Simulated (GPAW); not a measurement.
**STM contrast on 1T-VS2 monolayer**

Wanted: filled- and empty-state images of 1T-VS2 monolayer, with its work function.

Main program and level: GPAW 26.7.0; GPAW, PAW setups; layer in a repeated cell with vacuum, relaxation of atoms and in-plane cell, in the first sound run; inputs show where later runs differ.

This is a report of a sequence of runs, with most program output left out.

## Step 1: The starting structure

The cell holds 3 atoms: 2 S and 1 V. Its edges and angles: a = 3.170 Å, b = 3.170 Å, c = 21.248 Å, α = 90.0°, β = 90.0°, γ = 120.0°. Vacuum lies along c.

## Step 2: Relaxing the atoms

The atoms are relaxed first, since the surface dipole, and with it the work function, follows the positions of the outer layers.

Input file run.py:

```python
import json
import numpy as np
from ase import Atoms
from ase.filters import FrechetCellFilter
from ase.optimize import BFGS
from gpaw import GPAW, PW

slab = Atoms(
    ['S', 'V', 'S'],
    positions=[
        [1.58500, 0.91510, 9.00000],
        [0.00000, 0.00000, 10.62425],
        [-0.00000, 1.83020, 12.24849]],
    cell=[[3.17, 0.0, 0.0], [-1.585, 2.7453, 0.0], [0.0, 0.0, 21.2485]],
    pbc=[True, True, True],
    magmoms=[0.0, 1.0, 0.0])

slab.calc = GPAW(mode=PW(600), xc='PBE', kpts={'size': (12, 12, 1), 'gamma': True},
                 occupations={'name': 'fermi-dirac', 'width': 0.05}, nbands='160%',
                 convergence={'density': 1e-05}, maxiter=200,
                 symmetry={'tolerance': 1e-3}, txt='slab.txt')
result = {}
# The in-plane cell is free; stress needs a cell that repeats along all three vectors
path = []
opt = BFGS(FrechetCellFilter(slab, mask=[1, 1, 0, 0, 0, 1]), maxstep=0.2)
opt.attach(lambda: path.append((slab.get_potential_energy(), slab.positions.tolist(), slab.get_forces().tolist())))
result['relaxed'] = bool(opt.run(fmax=0.02, steps=45))
result['path'] = path
result['cell'] = slab.cell.tolist()
print('in-plane lattice', slab.cell.cellpar().round(4)[[0, 1, 5]])
energy = slab.get_potential_energy()
fermi = slab.calc.get_fermi_level()
v = slab.calc.get_electrostatic_potential().mean((0, 1)) - fermi
n = slab.calc.get_pseudo_density().mean((0, 1))
L = slab.cell[2, 2]
z = np.arange(len(v)) * L / len(v)
low, high = slab.positions[:, 2].min(), slab.positions[:, 2].max()
below, above = np.interp([low - 6.8, high + 6.8], z, v)
slopes = [np.interp(x, z, np.gradient(v, z)) for x in (low - 6.8, high + 6.8)]
eps = np.array([[slab.calc.get_eigenvalues(k, s) for k in range(len(slab.calc.get_ibz_k_points()))]
                for s in range(slab.calc.get_number_of_spins())]) - fermi
top, bottom = eps[eps < 0].max(), eps[eps > 0].min()
dipole = slab.get_dipole_moment()[2]
print(f'energy {energy:.4f} eV, Fermi level {fermi:.4f} eV, dipole {dipole:.5f} e A')
print(f'potential 6.8 A off the faces, from the Fermi level: lower {below:.4f} eV, upper {above:.4f} eV')
print(f'slope of the potential there: lower {slopes[0]:.5f}, upper {slopes[1]:.5f} eV/A')
print(f'nearest levels on the mesh: {top:.4f} and {bottom:.4f} eV')
print('magnetic moment', round(slab.get_magnetic_moment(), 3))
result.update(energy=energy, fermi=fermi, dipole=dipole, below=below, above=above, slopes=slopes, edges=[top, bottom],
              z=z.tolist(), v=v.tolist(), n=n.tolist(), positions=slab.positions.tolist(),
              forces=slab.get_forces(apply_constraint=False).tolist(), moments=slab.get_magnetic_moments().tolist())
json.dump(result, open('result.json', 'w'))
```

Command:

```
> OMP_NUM_THREADS=1 OPENBLAS_NUM_THREADS=1 python run.py
```

It took 17 min on 1 thread of Intel Xeon Platinum 8259CL at 2.50GHz (Skylake/Cascade Lake), shared host; peak memory 0.6 GiB.

This step gave:

```yaml
dipole_along_the_normal: -5.89e-5 e·Å
levels_nearest_the_fermi_level_on_the_mesh: -0.06910, 0.004298 eV from the Fermi level
site_moments: -0.02204, 0.3606, -0.02204 μB
sum_of_the_site_moments: 0.3165 μB
```

Electrostatic potential energy of an electron (without an applied field's), less the Fermi level, planar mean against z:

```csv
z (Å),"electrostatic potential energy of an electron (without an applied field's), less the Fermi level, planar mean (eV)"
0.0,5.52
0.5,5.52
1.0,5.52
1.5,5.52
2.0,5.52
2.5,5.52
3.0,5.52
3.5,5.52
4.0,5.52
4.5,5.52
5.0,5.52
5.5,5.52
6.0,5.52
6.5,5.51
7.0,5.47
7.5,5.25
8.0,4.20
8.5,-0.769
9.0,-16.1
9.5,-10.9
10.0,-6.07
10.5,-14.1
11.0,-9.88
11.5,-6.02
12.0,-17.8
12.5,-7.20
13.0,2.62
13.5,4.93
14.0,5.40
14.5,5.50
15.0,5.52
15.5,5.52
16.0,5.52
16.5,5.52
17.0,5.52
17.5,5.52
18.0,5.52
18.5,5.52
19.0,5.52
19.5,5.52
20.0,5.52
20.5,5.52
21.0,5.52
```

Pseudo valence density, planar mean against z:

```csv
z (Å),"pseudo valence density, planar mean (e/Å³)"
6.0,1.4e-4
6.5,6.4e-4
7.0,0.00309
7.5,0.0153
8.0,0.0744
8.5,0.279
9.0,0.397
9.5,0.492
10.0,0.503
10.5,1.54
11.0,0.886
11.5,0.469
12.0,0.424
12.5,0.388
13.0,0.156
13.5,0.0345
14.0,0.00688
14.5,0.00140
15.0,2.9e-4
15.5,6.3e-5
```

Site moment by atom:

```csv
atom,site moment (μB)
S1,-0.022
V2,0.361
S3,-0.022
```

The relaxation lowered the energy of the cell by 0.279 eV (energies extrapolated to zero smearing; the optimiser's log prints free energies). The largest force left on a free atom is 0.0020 eV/Å.

## Step 3: Plane waves, PBE

With the geometry fixed, the planar mean of the potential gives the vacuum level on each side.

This step: GPAW, PAW setups; slab in vacuum (GPAW 26.7.0).

The cell differs from the one that the last finished run ended in (c 21.248 → 20.945 Å).

Input file run.py:

```python
import json
import numpy as np
from ase import Atoms
from ase.dft.stm import STM
from gpaw import GPAW, PW

slab = Atoms(
    ['S', 'V', 'S'],
    positions=[
        [1.59560, 0.92122, 9.00000],
        [-0.00000, 0.00000, 10.47235],
        [-0.00000, 1.84243, 11.94468]],
    cell=[[3.19119, -0.0, 0.0], [-1.5956, 2.76365, 0.0], [0.0, 0.0, 20.9447]],
    pbc=[True, True, False],
    magmoms=[0.0, 1.0, 0.0])

slab.calc = GPAW(mode=PW(400), xc='PBE', kpts={'size': (12, 12, 1), 'gamma': True},
                 occupations={'name': 'fermi-dirac', 'width': 0.05}, nbands='160%',
                 convergence={'density': 1e-05}, maxiter=200,
                 poissonsolver={'dipolelayer': 'xy'},
                 symmetry={'tolerance': 1e-3}, txt='slab.txt')
result = {}
energy = slab.get_potential_energy()
fermi = slab.calc.get_fermi_level()
v = slab.calc.get_electrostatic_potential().mean((0, 1)) - fermi
n = slab.calc.get_pseudo_density().mean((0, 1))
L = slab.cell[2, 2]
z = np.arange(len(v)) * L / len(v)
low, high = slab.positions[:, 2].min(), slab.positions[:, 2].max()
below, above = np.interp([low - 6.8, high + 6.8], z, v)
slopes = [np.interp(x, z, np.gradient(v, z)) for x in (low - 6.8, high + 6.8)]
eps = np.array([[slab.calc.get_eigenvalues(k, s) for k in range(len(slab.calc.get_ibz_k_points()))]
                for s in range(slab.calc.get_number_of_spins())]) - fermi
top, bottom = eps[eps < 0].max(), eps[eps > 0].min()
dipole = slab.get_dipole_moment()[2]
print(f'energy {energy:.4f} eV, Fermi level {fermi:.4f} eV, dipole {dipole:.5f} e A')
print(f'potential 6.8 A off the faces, from the Fermi level: lower {below:.4f} eV, upper {above:.4f} eV')
print(f'slope of the potential there: lower {slopes[0]:.5f}, upper {slopes[1]:.5f} eV/A')
print(f'nearest levels on the mesh: {top:.4f} and {bottom:.4f} eV')
print('magnetic moment', round(slab.get_magnetic_moment(), 3))
result.update(energy=energy, fermi=fermi, dipole=dipole, below=below, above=above, slopes=slopes, edges=[top, bottom],
              z=z.tolist(), v=v.tolist(), n=n.tolist(), positions=slab.positions.tolist(),
              forces=slab.get_forces(apply_constraint=False).tolist(), moments=slab.get_magnetic_moments().tolist())

# Images need the states of the whole zone, up to time reversal
slab.calc = slab.calc.fixed_density(symmetry={'point_group': False}, txt='states.txt', nbands='220%',
                                    convergence={'bands': 'CBM+0.8'})
stm = STM(slab)
result['stm'] = []
for bias in [-0.5, 0.5]:
    height = high + 3.0
    current = stm.get_averaged_current(bias, height)
    x, y, h = stm.scan(bias, current)
    i, f = divmod(height / L * stm.ldos.shape[2], 1)
    I = abs((1 - f) * stm.ldos[:, :, int(i)] + f * stm.ldos[:, :, int(i) + 1])
    print(f'bias {bias} V: mean current at 3.0 A {current:.4e}, corrugation {np.ptp(h):.4f} A')
    result['stm'].append(dict(bias=bias, current=current, h=(h - high).tolist(), I=I.tolist()))
json.dump(result, open('result.json', 'w'))
```

Run time: 3.5 min. Hardware: 1 thread; peak memory 0.55 GiB.

Numbers from this step:

| Quantity | Value |
| --- | --- |
| dipole along the normal | -1.32e-4 e·Å |
| levels nearest the Fermi level on the mesh | -0.06604, 0.007236 eV from the Fermi level |
| upper work function | 5.526 eV |
| lower work function | 5.523 eV |
| site moments | -0.02175, 0.3554, -0.02175 μB |
| corrugation -0.5 | 0.3927 Å |
| corrugation 0.5 | 0.4054 Å |
| sum of the site moments | 0.3119 μB |

The electrostatic potential energy of an electron (without an applied field's), less the Fermi level, planar mean by z:

z (Å), electrostatic potential energy of an electron (without an applied field's), less the Fermi level, planar mean (eV) and a bar from the least value:
```
      0.0        5.5 ##############################
      0.5        5.5 ##############################
      1.0        5.5 ##############################
      1.5        5.5 ##############################
      2.0        5.5 ##############################
      2.5        5.5 ##############################
      3.0        5.5 ##############################
      3.5        5.5 ##############################
      4.0        5.5 ##############################
      4.5        5.5 ##############################
      5.0        5.5 ##############################
      5.5        5.5 ##############################
      6.0        5.5 ##############################
      6.5        5.5 ##############################
      7.0        5.4 ##############################
      7.5        5.1 #############################
      8.0        3.4 ###########################
      8.5       -4.3 ##################
      9.0      -18.5 
      9.5       -7.3 ##############
     10.0       -8.1 #############
     10.5      -14.7 #####
     11.0       -7.2 ##############
     11.5       -8.5 #############
     12.0      -18.0 #
     12.5       -2.8 ####################
     13.0        3.7 ############################
     13.5        5.2 ##############################
     14.0        5.5 ##############################
     14.5        5.5 ##############################
     15.0        5.5 ##############################
     15.5        5.5 ##############################
     16.0        5.5 ##############################
     16.5        5.5 ##############################
     17.0        5.5 ##############################
     17.5        5.5 ##############################
     18.0        5.5 ##############################
     18.5        5.5 ##############################
     19.0        5.5 ##############################
     19.5        5.5 ##############################
     20.0        5.5 ##############################
     20.5        5.5 ##############################
```

Pseudo valence density, planar mean against z:

z (Å), pseudo valence density, planar mean (e/Å³) and a bar:
```
        5       0.00 
        6       0.00 
        7       0.01 
        8       0.12 #####
        9       0.40 #################
       10       0.69 ##############################
       11       0.62 ###########################
       12       0.39 #################
       13       0.10 ####
       14       0.00 
       15       0.00 
       16       0.00
```

Tip height over the top atom over a1 and a2. Sample bias -0.5 V, constant current at the mean current 3.0 Å over the top atom.

Ten even steps from '0' (2.78 Å) to '9' (3.17 Å):
```
013456777654310
134578888754310
345789998754322
457899998754333
568999998654334
678999987654445
678999876554455
678888766544456
667776655444455
555555554444455
444444444444444
333333444444433
111233455554332
000234556554320
001345666654310
```
Columns: a1 from 0 to 0.933; rows upwards: a2 from 0 to 0.933.

Local density of states summed over the bias window over a1 and a2. Sample bias -0.5 V, constant height 3.0 Å over the top atom.

Values in units of 1e-5 arbitrary, 15 rows by 15 columns:
```
1.5 1.6 1.7 2.0 2.4 2.6 2.8 2.9 2.8 2.6 2.4 2.0 1.7 1.6 1.5
1.6 1.7 2.0 2.4 2.7 3.0 3.1 3.1 3.0 2.7 2.4 2.0 1.7 1.6 1.5
1.8 2.0 2.4 2.8 3.1 3.3 3.4 3.3 3.1 2.8 2.4 2.0 1.8 1.7 1.7
2.0 2.4 2.7 3.1 3.4 3.6 3.6 3.4 3.1 2.7 2.4 2.0 1.8 1.8 1.8
2.3 2.6 3.0 3.3 3.6 3.7 3.6 3.3 3.0 2.6 2.3 2.0 1.9 1.9 2.0
2.5 2.8 3.1 3.4 3.6 3.6 3.4 3.1 2.8 2.5 2.2 2.0 2.0 2.0 2.2
2.6 2.9 3.1 3.3 3.4 3.3 3.1 2.9 2.6 2.4 2.2 2.0 2.0 2.2 2.4
2.6 2.8 3.0 3.1 3.1 3.0 2.8 2.6 2.4 2.2 2.1 2.0 2.1 2.2 2.4
2.5 2.6 2.7 2.8 2.7 2.6 2.5 2.4 2.2 2.1 2.0 2.0 2.1 2.2 2.4
2.3 2.4 2.4 2.4 2.4 2.3 2.2 2.2 2.1 2.0 2.0 2.0 2.1 2.2 2.2
2.0 2.0 2.0 2.0 2.0 2.0 2.0 2.0 2.0 2.0 2.0 2.0 2.0 2.0 2.0
1.8 1.7 1.7 1.8 1.8 1.9 2.0 2.0 2.1 2.1 2.1 2.0 2.0 1.9 1.8
1.6 1.6 1.6 1.7 1.8 1.9 2.0 2.2 2.2 2.2 2.2 2.0 1.9 1.8 1.7
1.5 1.5 1.5 1.7 1.8 2.0 2.2 2.4 2.4 2.4 2.2 2.0 1.8 1.7 1.5
1.4 1.5 1.6 1.8 2.0 2.3 2.5 2.6 2.6 2.5 2.3 2.0 1.8 1.6 1.5
```
Columns: a1 from 0 to 0.933; rows upwards: a2 from 0 to 0.933.

Tip height over the top atom over a1 and a2. Sample bias 0.5 V, constant current at the mean current 3.0 Å over the top atom.

Ten even steps from '_' (2.77 Å) to '@' (3.18 Å):
```
__..--==++**######**++==--..__
..--==++##%%%%%%%%##++==--....
--==++##%%@@@@@@%%##++==--::::
==++##%%@@@@@@@@%%##++==------
++**%%@@@@@@@@@@%%**++==----==
**##%%@@@@@@@@%%##**++======++
**##%%@@@@@@%%##**++========++
**##%%%%%%%%##**++++======++++
****######****++++========++++
++++++++++++++==============++
==============================
------------==============----
......::----====++++====----::
____..::--==++++++++++==--::..
____..--==++********++==--..__
```
Columns: a1 from 0 to 0.933; rows upwards: a2 from 0 to 0.933.

Local density of states summed over the bias window over a1 and a2. Sample bias 0.5 V, constant height 3.0 Å over the top atom.

Ten even steps from '0' (1.74 × 1e-5 arbitrary) to '9' (4.50 × 1e-5 arbitrary):
```
001245565542100
012456776542100
124578887542100
245789987542111
356899986532112
457899875432223
467888764322223
456776544322234
455555433222233
344443322222223
222222222222222
111111222222211
000011223322110
000012334332100
000123444432100
```
Columns: a1 from 0 to 0.933; rows upwards: a2 from 0 to 0.933.

The potential is flat to 1.6e-5 eV/Å where it is read, so the vacuum is wide enough.

## Step 4: A changed run

One more run, with changed settings.

run.py, as its differences from that of step 3:

```diff
@@ -3,3 +3,2 @@
 from ase import Atoms
-from ase.dft.stm import STM
 from gpaw import GPAW, PW
@@ -17,4 +16,4 @@
 slab.calc = GPAW(mode=PW(400), xc='PBE', kpts={'size': (12, 12, 1), 'gamma': True},
-                 occupations={'name': 'fermi-dirac', 'width': 0.05}, nbands='160%',
-                 convergence={'density': 1e-05}, maxiter=200,
+                 occupations={'name': 'fermi-dirac', 'width': 0.05}, nbands='80%',
+                 convergence={'density': 1e-05}, maxiter=75,
                  poissonsolver={'dipolelayer': 'xy'},
@@ -43,16 +42,2 @@
               forces=slab.get_forces(apply_constraint=False).tolist(), moments=slab.get_magnetic_moments().tolist())
-
-# Images need the states of the whole zone, up to time reversal
-slab.calc = slab.calc.fixed_density(symmetry={'point_group': False}, txt='states.txt', nbands='220%',
-                                    convergence={'bands': 'CBM+0.8'})
-stm = STM(slab)
-result['stm'] = []
-for bias in [-0.5, 0.5]:
-    height = high + 3.0
-    current = stm.get_averaged_current(bias, height)
-    x, y, h = stm.scan(bias, current)
-    i, f = divmod(height / L * stm.ldos.shape[2], 1)
-    I = abs((1 - f) * stm.ldos[:, :, int(i)] + f * stm.ldos[:, :, int(i) + 1])
-    print(f'bias {bias} V: mean current at 3.0 A {current:.4e}, corrugation {np.ptp(h):.4f} A')
-    result['stm'].append(dict(bias=bias, current=current, h=(h - high).tolist(), I=I.tolist()))
 json.dump(result, open('result.json', 'w'))
```

Wall time 1.2 s (1 thread); peak memory 0.11 GiB.

The program refused the input before any cycle.

The program's message: “ValueError: Too few bands! Electrons: 25.0, bands: 80%”

The change that led to it: nbands = "80 % of the filled bands".

## Step 5: Outcome

* work function, both faces: 5.53 eV
* dipole along the normal: -1.3e-4 e Å
* corrugation at -0.5 V: 0.393 Å
* corrugation at 0.5 V: 0.405 Å

In words: The tip height varies by 0.39 to 0.41 Å over the cell, much the same at every bias tried. Negative sample bias images filled states, positive bias empty ones. The images are of Tersoff-Hamann type: an s-wave tip, no tip-sample forces, heights closer than in a microscope. One magnetic start was tried; another order may lie lower. The layer's cell and atoms come from the relaxation; spin-orbit coupling and temperature are left out.

[Logs are printed without paths, hosts, clocks, repeated set-up lines and the standing remarks that a program may print on its own settings, such as how far it seeks lower states.]

[Hosts, paths, dates, database ids (printed as entryN), source tags and the programs' standing remarks are cut or masked in the printed files.]
